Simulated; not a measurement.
## LaBeAlFe2, from a guessed structure to a relaxed one

The structure is tetragonal, space group I-4m2 (No. 119). The conventional cell has a = 3.992 Å, b = 3.992 Å, c = 9.750 Å, α = 90.00°, β = 90.00°, γ = 90.00°. La has 8 Fe at 3.02 Å and 4 Al at 3.15 Å and 4 Be at 3.15 Å nearest. Nearest to Fe lie 1 Fe at 2.14 Å and 2 Al at 2.42 Å and 2 Be at 2.42 Å and 4 La at 3.02 Å. Al has 4 Fe at 2.42 Å and 4 Be at 2.82 Å and 4 La at 3.15 Å nearest. Nearest to Be lie 4 Fe at 2.42 Å and 4 Al at 2.82 Å and 4 La at 3.15 Å. Farther neighbours are not listed.

* method: DFT, PBEsol, plane-wave PAW, files of the set soft_1, scalar-relativistic, ferromagnetic start, cell and ions relaxed at zero pressure; PAW set soft_1 (and 1 further level or step)
* program: unnamed code
* settings of one run: cutoff 420 eV, 9×9×9 k-mesh, Fermi-Dirac occupations, smearing width 0.05 eV, collinear spin, PAW set soft 1, starting moments 0 3 3 0 0 μB
* cost: 2 runs, 2.2 min in all on 4 threads of AMD EPYC 7B13 (Zen 3), shared host (the runs of this entry)
* notes: The run is spin-polarised, with a total moment of 1.17 μB a cell (absolute 1.92). Bands cross the Fermi level, so it is a metal or semimetal at this level. Spin-orbit coupling is left out, which can matter for elements this heavy.
* space group, relaxed: I-4m2
* conventional cell: a = 3.992, b = 3.992, c = 9.750 Å; α = 90.0°, β = 90.0°, γ = 90.0°
* volume per atom: 15.53 Å³ (guess 17.88)
* total moment: 1.17 μB in the cell of 5 atoms

LaBeAlFe2 relaxes to I-4m2 with a = 3.992, b = 3.992 and c = 9.750 Å. The guessed volume was 15 % too large.

[Hosts, paths, dates, database ids (printed as entryN), source tags and the programs' standing remarks are cut or masked in the printed files.]
